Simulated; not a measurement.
# Σ3 (111) boundary in fcc Al with P (substitutional): structure and resistance, part 2 of 2

Aim: the relaxed structure and the specific resistance of the Σ3 (111) boundary in fcc Al with P (substitutional).

unnamed code; plane-wave DFT, PBE, PAW files; relaxation of a bicrystal slab with its lowest layers held; PAW set soft_1 (the session's first sound run).

So far. Step 2 (Relaxing the bicrystal): The largest force component on a free atom ends at 0.029 eV/Å, under the tolerance of 0.03, after 15 steps.

## Step 3: Transmission across the boundary

Bulk layers of each grain are laid under and over the relaxed boundary, and a lead is named in the middle of each, away from the free faces. The mesh across the current, 26×26, is finer than the density's, because channels open and close sharply across the zone. Energies from -0.1 to 0.1 eV in steps of 0.05 eV are too few for the program's thermal sum, so it prints no conductance; for a metal the transmission near the Fermi level serves, at a fraction of the cost.

This step: plane-wave DFT, PBE, PAW files; ballistic transport by layer matching (Landauer), zero bias; boundary relaxed in a short slab, bulk layers laid on; PAW set soft_1.

System of this step: Σ3 (111) boundary in fcc Al with P (substitutional). The cell holds 38 atoms: 37 Al and 1 P. Its edges and angles: a = 5.725 Å, b = 2.862 Å, c = 50.010 Å, α = 90.0°, β = 90.0°, γ = 120.0°. It derives from Al. Regions: lower grain, 16 atoms (16 Al); boundary, 10 atoms (9 Al and 1 P); upper grain, 12 atoms (12 Al). Vacuum lies along c.

The input, input.yaml:

```yaml
crystal:
  lattice:
    - [5.724694074, 0.0, 0.0]
    - [-1.4311735185, 2.4788652485, 0.0]
    - [0.0, 0.0, 50.0095989962]
  atoms:
    - { symbol: Al, position: [-1.6666666666, -6.6666666665, 0.0799846446] }
    - { symbol: Al, position: [-1.1666666666, -6.6666666665, 0.0799846446] }
    - { symbol: Al, position: [-1.4999999999, -5.9999999999, 0.1267176041] }
    - { symbol: Al, position: [-0.9999999999, -5.9999999999, 0.1267176041] }
    - { symbol: Al, position: [-1.3333333333, -5.3333333332, 0.1734505637] }
    - { symbol: Al, position: [-0.8333333333, -5.3333333332, 0.1734505637] }
    - { symbol: Al, position: [-1.1666666666, -4.6666666666, 0.2201835233] }
    - { symbol: Al, position: [-0.6666666666, -4.6666666666, 0.2201835233] }
    - { symbol: Al, position: [-1.0, -3.9999999999, 0.2669164829] }
    - { symbol: Al, position: [-0.5, -3.9999999999, 0.2669164829] }
    - { symbol: Al, position: [-0.8333333333, -3.3333333333, 0.3136494425] }
    - { symbol: Al, position: [-0.3333333333, -3.3333333333, 0.3136494425] }
    - { symbol: Al, position: [-0.6666666666, -2.6666666666, 0.3603824021] }
    - { symbol: Al, position: [-0.1666666666, -2.6666666666, 0.3603824021] }
    - { symbol: Al, position: [-0.5, -2.0, 0.4071153617] }
    - { symbol: Al, position: [0.0, -2.0, 0.4071153617] }
    - { symbol: Al, position: [0.6666666667, 0.6666666667, 0.4538483213] }
    - { symbol: Al, position: [0.1666666667, 0.6666666667, 0.4538483213] }
    - { symbol: Al, position: [0.827041099, 0.327041099, 0.5003068138] }
    - { symbol: Al, position: [0.3346552581, 0.3346552581, 0.5001520434] }
    - { symbol: P, position: [0.0143756191, 0.0143756191, 0.5422446638] }
    - { symbol: Al, position: [0.5072279917, 0.0072279917, 0.5474836875] }
    - { symbol: Al, position: [1.0498169336, 0.5498169336, 0.5906699656] }
    - { symbol: Al, position: [0.5500480792, 0.5500480792, 0.5943720237] }
    - { symbol: Al, position: [0.8907215082, 0.8907215082, 0.6392506576] }
    - { symbol: Al, position: [0.3839502011, 0.8839502011, 0.6399845382] }
    - { symbol: Al, position: [-0.279330812, -1.779330812, 0.6863505575] }
    - { symbol: Al, position: [0.220669188, -1.779330812, 0.6863505575] }
    - { symbol: Al, position: [-0.4459974787, -2.4459974787, 0.7330835171] }
    - { symbol: Al, position: [0.0540025213, -2.4459974787, 0.7330835171] }
    - { symbol: Al, position: [-0.6126641453, -3.1126641453, 0.7798164767] }
    - { symbol: Al, position: [-0.1126641453, -3.1126641453, 0.7798164767] }
    - { symbol: Al, position: [-0.779330812, -3.779330812, 0.8265494363] }
    - { symbol: Al, position: [-0.279330812, -3.779330812, 0.8265494363] }
    - { symbol: Al, position: [-0.9459974787, -4.4459974786, 0.8732823959] }
    - { symbol: Al, position: [-0.4459974787, -4.4459974786, 0.8732823959] }
    - { symbol: Al, position: [-1.1126641453, -5.1126641453, 0.9200153554] }
    - { symbol: Al, position: [-0.6126641453, -5.1126641453, 0.9200153554] }
kpoints:
  mp_grid: { grid: [10, 10, 1] }
hamiltonian:
  xc: pbe
  pseudopotentials: { kind: paw, paw: { folder: soft_1 } }
scf:
  occupations: { method: fermi_dirac, width: 0.1 }
output:
  transmission:
    leads: [[10, 12], [28, 30]]
    kmesh: [26, 26]
    e_range: [-0.1, 0.1]
    de: 0.05
  write_potential: true
  write_density: true
  volumetric_format: npy
  elf: true
```

The run is started by

```bash
$ dft run input.yaml --threads 4 --pin off --max-ram 15360MiB --backend cpu --events-out ev --progress --plain --runs-dir out
```

Numbers of over 12 decimals in the logs are rounded to 6 here.

Output:

```text
[...]
Crystal: 38 atoms, lattice volume = 709.673 Å³
Basis set: ecut = 420 eV, 13943 PW (Γ)
Bands: 96, of which v1, the nominal top of the filled ones, is band 58 counted from 1 (57 counted from 0)
Symmetry: 2 space group operations
[...]
k-points: 36 of 100 (time reversal used)
[...]
SCF iter   1: F=—  HF=-20644.172105 eV  |F-HF|=—  |Δ(HF+E_count)|=         —  Δρ=2.28e-2  dr2=3.79e1  ethr=3.10e-3  ⟨swp⟩=8.5  Hψ=19754  notcnv=0  defer=127
[...]
SCF iter   9: F=-20641.702711 eV  HF=-20641.702711 eV  |F-HF|=3.32e-8  |Δ(HF+E_count)|=   1.42e-8  Δρ=6.67e-7  dr2=3.76e-8  ethr=8.62e-11  ⟨swp⟩=2.2  Hψ=5834  notcnv=0
SCF 1 converged in 9 iterations: F = -20641.702711 eV  dr2 = 3.76e-8
[...]
transmission: 726 of 7252 steps passed
transmission: 1458 of 7252 steps passed
[...]
transmission: 7252 of 7252 steps passed
WARN: The input density's exchange-correlation potential varies sharply where the density is thin. Do not read a vacuum level from v_tot or v_xc, or from such a field of the output density. On a cell that repeats whose density bears no net charge and no dipole along the vacuum's axis use v_es (v_loc + v_h of the components); under efield.dipole_correction with no amplitude use v_es + v_field, which holds any external [...]
SCF converged after 9 iterations
Free energy (F): -20641.702711 eV
[...]
Internal energy: -20641.193115 eV  (E = F + TS)
E sigma→0 (E₀):  -20641.447913 eV
Entropy (-TS):   -0.509596 eV (-13.410 meV/atom)
Fermi energy:    6.630074 eV
[...]
--- Band table (eV; the first three rows and the last of 36) ---
  k-point 0: bands = [... 54 lower, 5.6954, 5.8077, 6.0015, 6.2634, 6.3315, 6.6518, 6.8480, 7.0050, ... 34 higher]
  k-point 1: bands = [... 54 lower, 5.9751, 6.0965, 6.2339, 6.5781, 6.6602, 6.9035, 7.0398, 7.1489, ... 34 higher]
  k-point 2: bands = [... 54 lower, 6.5476, 6.6988, 6.7960, 6.8462, 6.8684, 6.9566, 7.0266, 7.1437, ... 34 higher]
  k-point 35: bands = [... 54 lower, 5.8796, 5.9510, 5.9784, 6.0498, 6.0791, 6.1683, 6.2137, 6.3450, ... 34 higher]
--- Transmission ---
  basis      : 125 plane waves across, 37 finite elements along
  points     : 196, standing for a mesh of 26 x 26
  energies   : 5 from -0.100000 to 0.100000 eV about the Fermi level, 0.050000 eV apart; the leads are filled to 0.000000 eV, and channels, transmission and decay are at 0.000000 eV
  crystal 0  : Al2, at the sites [10, 12], period 2.3371 Å, over 21.03 Å; its Hamiltonian steps by up to 8.9 meV
    offset         : up to 0.0000 Å between an atom of the period and one for which it stands
    channels       : 2.717456e0 a spin
    conductance    : none, the energies end too early or step too widely for 300 K: set another output.transmission.e_range or a lower de, or, where they end at an eighth of basis.ecutwfc, a higher one
[...]
channels       : 2.717456e0 a spin
[...]
junction   : crystal 0 to crystal 1, 13.82 to 38.53 Å
    transmission   : 1.965237e0 a spin
[...]
```

The job ended after 6 min (4 threads of Arm Neoverse V1, shared host; peak memory 2.8 GiB; 23 min of CPU time).

The column dr2 measures how far the density is from self-consistency, as an energy; F and HF (Harris–Foulkes) agree once it is small.

Numbers from this step:

- free energy: -20641.7027 eV
- energy at zero smearing: -20641.4479 eV
- Fermi energy: 6.630 eV
- cell area: 14.19 Å²
- transmission per spin nearest the Fermi level: 1.965
- open channels per spin nearest the Fermi level: 2.717
- open channels per spin, upper lead: 2.717
- step of the lead's potential: 8.9 meV
- step of the upper lead's potential: 5 meV

Per spin. Table of transmission, zone mean by energy, zero at the Fermi level:

```
energy (eV)  transmission, zone mean
    -0.1000                     1.91
    -0.0500                     1.93
     0.0000                     1.97
     0.0500                     1.98
     0.1000                     2.01
```

Per spin. The open channels, zone mean by energy, zero at the Fermi level:

```
energy (eV)  lead  upper lead
    -0.1000  2.62        2.62
    -0.0500  2.67        2.66
     0.0000  2.72        2.72
     0.0500  2.73        2.74
     0.1000  2.75        2.75
```

Transmission over k1 and k2. At 0.0000 eV from the Fermi level.

Ten even steps from '0' (0.44) to '9' (3.50):
```
30336997867789998776879963
32023459979999646999979954
11111112658788749478878562
12211122135554499999445553
22111111122255344474443552
23341111143323332111112333
34455541455544334312221343
33565666666656533341333143
33466466666664664334123214
43356645666665466533432323
34336663466666436663343121
14434666646666646666434412
21443566664666664666653441
12144346666466666466664344
31213433666346666643666334
43232343356645666665466533
34123214334664666666646643
33413331433356566666665653
33431222134334455541455544
23332111112333233411111433
22553444744435522211111112
13555449999944555312211122
12658788749478878562111111
34599799996469999799543202
33699786778999877687996330
12573338999999999998333752
```
Columns: k1 (b1) from -0.5 to 0.462; rows upwards: k2 (b2) from -0.5 to 0.462.

Open channels over k1 and k2. At 0.0000 eV from the Fermi level.

Ten even steps from '0' (1.00) to '9' (4.00):
```
63669999966699999666999996
66366699999999636999999996
33303333969999669669999693
33300033369666699999666696
66000000066666666696666666
33363333363333333333333333
33666663666663333333333333
33666666666666633333333333
33666366666663666333333333
33366636666666366633333333
33336663366666336663333333
33336666636666636666633333
33333666663666663666663333
33333366666366666366666333
33333333666336666633666333
33333333366636666666366633
33333333336663666666636663
33333333333366666666666663
33333333333333666663666663
33333333333333333633333633
66666666966666666600000006
36966669999966669633300033
33969999669669999693333033
66999999996369999999966636
66999996669999966699999663
33993339999999999999333993
```
Columns: k1 (b1) from -0.5 to 0.462; rows upwards: k2 (b2) from -0.5 to 0.462.

Electrostatic potential energy in the ca plane at fractional y = 0.000, with atoms of Al and P within 0.2 Å of it. With pseudopotentials it is smooth inside the atoms' cores, unlike the true potential.

Ten even steps from '0' (-11 eV) to '9' (8 eV), each cell a mean:
```
89983187238998999998897200007998899841771389
67886211268876789976788620158999899841771389
24788755788742478753368877789998889862111688
12689888898621368731158998899998788987556885
34788755788743478752368875468998778999888973
67886211268876789876688731114888778998778874
89983187238998999998898516841788888985224786
99983399338999999999998517951699889851331488
88885143158888899988888622413799889841782389
46787422578755689865578863247999889851341488
13689877898631368741258988789998889984113786
13689877898631368741258887789987789998778874
56787422578765689865578631268987779999888973
88985043158988899988887200017987789986446885
99982399338999999999997000006998889861111688
```
Columns run along c (16.0 Å, from fractional 0.36 to 0.68 of the cell; values clipped at the 3rd and 97th percentile), rows up along a (5.7 Å). Atoms in or near the plane, at fractional coordinates: Al at (0.41, 0.50), Al at (0.41, 0.00), P at (0.54, 0.01), Al at (0.55, 0.51).

Valence density in the ca plane at fractional y = 0.000, with atoms of Al and P within 0.2 Å of it. It is the smooth field of the valence electrons, not physical close to the nuclei.

Ten even steps from '0' (0.06 e/Å³) to '9' (0.67 e/Å³), each cell a mean:
```
22222100122222110111224885794211221221001222
22222211222222211112223589852111221221001222
22211222211222222222222244421011221122112222
22211122111222222222221122211011221111222222
22211222211222222222221112111112221111222122
22222211222222211122222221112222221111222222
22222100122222111112222210002222221122222222
12222100122221110111222210002222222222101222
22222100122222111112222221012211222221001222
22212222221222211122221111111111221221001222
22211222211222222222221122211111221112222222
22211222211222222222222234321112221111222222
22212222221222211122223578852112221111222222
22222100122222111111224896894212221111222222
12222100122221110011125961495212221111112222
```
Columns run along c (16.0 Å, from fractional 0.36 to 0.68 of the cell), rows up along a (5.7 Å). Atoms in or near the plane, at fractional coordinates: Al at (0.41, 0.50), Al at (0.41, 0.00), P at (0.54, 0.01), Al at (0.55, 0.51).

ELF in the ca plane at fractional y = 0.000, with atoms of Al and P within 0.2 Å of it. It is the smooth field of the valence electrons, not physical close to the nuclei.

Values, 8 rows by 16 columns, each cell a mean:
```
0.60 0.55 0.20 0.52 0.60 0.43 0.41 0.49 0.68 0.56 0.53 0.48 0.57 0.35 0.15 0.59
0.54 0.50 0.59 0.50 0.54 0.58 0.61 0.49 0.46 0.57 0.27 0.53 0.55 0.46 0.45 0.61
0.57 0.52 0.54 0.53 0.57 0.56 0.55 0.58 0.50 0.42 0.47 0.59 0.48 0.44 0.58 0.56
0.58 0.54 0.17 0.51 0.58 0.39 0.34 0.61 0.65 0.20 0.56 0.57 0.51 0.50 0.47 0.62
0.59 0.55 0.20 0.53 0.59 0.43 0.39 0.61 0.58 0.21 0.52 0.52 0.55 0.41 0.14 0.61
0.54 0.50 0.59 0.51 0.54 0.58 0.60 0.52 0.40 0.46 0.34 0.56 0.53 0.45 0.44 0.61
0.57 0.52 0.53 0.53 0.57 0.55 0.56 0.50 0.60 0.71 0.41 0.57 0.47 0.43 0.61 0.55
0.59 0.54 0.18 0.51 0.58 0.39 0.34 0.46 0.65 0.29 0.63 0.55 0.51 0.46 0.48 0.60
```
Columns run along c (16.0 Å, from fractional 0.36 to 0.68 of the cell), rows up along a (5.7 Å). Atoms in or near the plane, at fractional coordinates: Al at (0.41, 0.50), Al at (0.41, 0.00), P at (0.54, 0.01), Al at (0.55, 0.51).

Over the solved energies the transmission per spin lies between 1.91 and 2.01, out of 2.70 channels of the lead on average (up to 2.75).

## Step 4: Specific resistance

This step: plane-wave DFT, PBE, PAW files; ballistic transport by layer matching (Landauer), zero bias; specific resistance of the boundary; PAW set soft_1.

Numbers from this step:

```yaml
area_resistance: 0.2560 fΩ m²
t_over_the_leads_mean_channel_count: 0.7261
```

Averaged over the energies near the Fermi level, 72.6 % of the channels pass, which makes 0.256 fΩ m².

By hand, with T and the leads' channels N averaged over the energies near the Fermi level: RA = A (h/2e²)(1/T − ½[1/N₁ + 1/N₂]) = 14.19×10⁻²⁰ m² × 12 906 Ω × (1/1.959 − ½[1/2.697 + 1/2.699]) = 0.256 fΩ m².

## Step 5: Results

```
specific resistance of the boundary : 0.256 fΩ m²
share of channels that pass         : 0.726
```

In words: The boundary has a specific resistance of 0.26 fΩ m². The boundary reflects 27 % of the channels; 0.26 fΩ m² is 2.6×10⁻¹² Ω·cm². That equals the resistance of 9.4 nm of bulk Al at 300 K (measured 2.733 µΩ cm, CRC Handbook of Chemistry and Physics, 84th ed., 2003, Electrical Resistivity of Pure Metals). One P in 14.2 Å² of boundary is a high coverage. In the relaxation the upper grain slid sideways by about 1.1 Å, so the result belongs to the position that it found, not to the starting one. One starting structure was relaxed; another shift or atom count at the boundary may lie lower.

[Logs are printed without paths, hosts, clocks, repeated set-up lines and the standing remarks that a program may print on its own settings, such as how far it seeks lower states.]

[Hosts, paths, dates, database ids (printed as entryN), source tags and the programs' standing remarks are cut or masked in the printed files.]
